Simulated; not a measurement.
# Ca4Si7Ge (Si on 88 % of the Ge sites, one arrangement): which shell does photoemission see at 60 and 1486.7 eV? (PBE)

The valence band of Ca4Si7Ge (Si on 88 % of the Ge sites, one arrangement) mixes several shells. Work out by hand which one leads the spectrum's area at each photon energy.

Filled states come from the projected DOS of the program (PBE, plane waves); cross sections σ and asymmetry parameters β are those of free atoms in a Dirac–Hartree–Slater calculation. A shell's area is states × σ × angular factor, which is 1 + β·P₂(cos θ) for linear light, with θ = 0° from the polarisation and P₂ = 1.000. A star marks states left over by the projection.

**At 60 eV** (states counted from 26.1 eV below the zero; other shells add 0.62 to the products' sum of 21.3):

| shell | filled states a cell | cross section (Mb an electron) | β | angular factor | product | share by hand (%) | share in the simulated spectrum (%) |
| --- | --- | --- | --- | --- | --- | --- | --- |
| Si 3s | 9.69 | 0.146 | 2.00 | 3.00 | 4.26 | 20 | 20 |
| Si 3p | 22.27 | 0.134 | 1.27 | 2.27 | 6.79 | 32 | 32 |
| Ge 3d | 10.00 | 0.459 | -0.15 | 0.85 | 3.92 | 18 | 18 |
| Ca 3p | 23.72 | 0.174 | -0.15 | 0.85 | 3.53 | 17 | 16 |
| Ca 3d* | 1.49 | 0.766 | 0.96 | 1.96 | 2.23 | 10 | 11 |

**At 1486.7 eV** (states counted from 26.1 eV below the zero; other shells add 0.0073 to the products' sum of 0.129):

```
 shell  filled states a cell  cross section (Mb an electron)     β  angular factor   product  share by hand (%)  share in the simulated spectrum (%)
 Si 3s                  9.69                        0.000534  2.00            3.00    0.0155                 12                                   12
 Si 3p                 22.27                        8.81e-05  1.00            2.00   0.00392                  3                                    3
 Ge 3d                 10.00                         0.00194  1.05            2.05    0.0396                 31                                   30
 Ca 3p                 23.72                         0.00115  1.30            2.30    0.0626                 49                                   48
Ca 3d*                  1.49                        3.18e-05  0.65            1.65  7.81e-05                  0                                    0
```

Si 3p leads at 60 eV and Ca 3p at 1486.7 eV. Between the two energies σ of Si 3p changes by a factor 6.6e-4 and that of Ca 3p by 0.0066, so their ratio moves 10-fold in favour of the second. The simulated spectrum uses the same rule on the energy-resolved DOS, so the two share columns agree within a few points.

The angular factor decides the lead at one of the energies. Only crystals where the two columns agree within 4 points and the lead is clear are worked in this form. Free-atom cross sections ignore the solid's final states, no escape depth or background enters, and the count of states a shell hangs on the projection.

Run times and hardware (PBE, Ca4Si7Ge, 12 atoms, k-mesh 6×6×6, cutoff 420 eV), all on 4 threads of Arm Neoverse V1, shared host:

| run | wall time |
| --- | --- |
| relaxation of atoms | 41 s |
| SCF, states at listed k-points, fields at the nuclei and DOS | 36 s |

[Logs are printed without paths, hosts, clocks, repeated set-up lines and the standing remarks that a program may print on its own settings, such as how far it seeks lower states.]
